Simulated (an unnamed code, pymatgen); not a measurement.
# An unknown phase: cell and symmetry from its lines

Radiation: X-rays of λ = 0.3542 Å. One phase. Its formula is Cd3Cu.

Simulated with pymatgen: kinematic powder X-ray diffraction, neutral independent atoms without anomalous dispersion, Lorentz-polarisation factor of an unpolarised beam without monochromator; no thermal factor. Listed are all lines between 1° and 19°.

2θ in degrees (relative intensity): 5.221 (2.7), 6.029 (1.4), 8.531 (100), 10.006 (1.6), 10.453 (0.5), 12.075 (19), 13.163 (0.7), 13.507 (0.7), 14.803 (40), 15.706 (0.6), 17.109 (12), 17.899 (0.6), 18.155 (0.4)

**Task.** Index the lines, give the cell and say what the absences tell of the space group.

Take 1/d² = (2 sin θ/λ)² for each line. The values are whole multiples N of one number, 0.022045 Å⁻², so the metric is cubic with N = h² + k² + l².

```
2θ (°)  1/d² (Å⁻²)   N       hkl  a = d√N (Å)
 5.221     0.06614   3       111       6.7349
 6.029     0.08818   4       200       6.7353
 8.531     0.17638   8       220       6.7347
10.006     0.24248  11       311       6.7353
10.453     0.26457  12       222       6.7348
12.075     0.35271  16       400       6.7352
13.163     0.41885  19       331       6.7352
13.507     0.44092  20       420       6.7349
14.803     0.52910  24       422       6.7350
15.706     0.59521  27  511, 333       6.7352
17.109     0.70547  32       440       6.7350
17.899     0.77158  35       531       6.7351
18.155     0.79362  36  442, 600       6.7351
```

Cell: a = 6.735 Å; volume 305.5 Å³.

All indices obey h, k, l all odd or all even, so the lattice is face-centred (F). The space group sets no further condition on zones or rows. Absences alone leave F23, Fm-3, F432, F-43m and Fm-3m; intensities must choose among them.

In the model, 4 formula units of Cd3Cu fill the cell, 19.1 Å³ a site, density 8.71 g/cm³.

The structure behind the pattern is Cd3Cu in Fm-3m (no. 225):

| site | atom | x | y | z |
| --- | --- | --- | --- | --- |
| 4b | Cd | 1/2 | 0 | 0 |
| 8c | Cd | 1/4 | 1/4 | 3/4 |
| 4a | Cu | 0 | 0 | 0 |

The structure is made up (other elements in a known structure type) and was relaxed with DFT (PBE) in that symmetry; it need not be stable.

Wall times of the underlying runs (Cd3Cu), all on 4 threads of Arm Neoverse V2, shared host:

| program | run | level | atoms | k-mesh | cutoff | wall time |
| --- | --- | --- | --- | --- | --- | --- |
| pymatgen | X-ray powder pattern | – | – | – | – | 1.2 s |
| unnamed code | cell relaxation | PBE, spin-polarised | 4 | 7×7×7 | 420 eV | 7.3 s |

[Logs are printed without paths, hosts, clocks, repeated set-up lines and the standing remarks that a program may print on its own settings, such as how far it seeks lower states.]

[A formula made up here can match a known compound.]
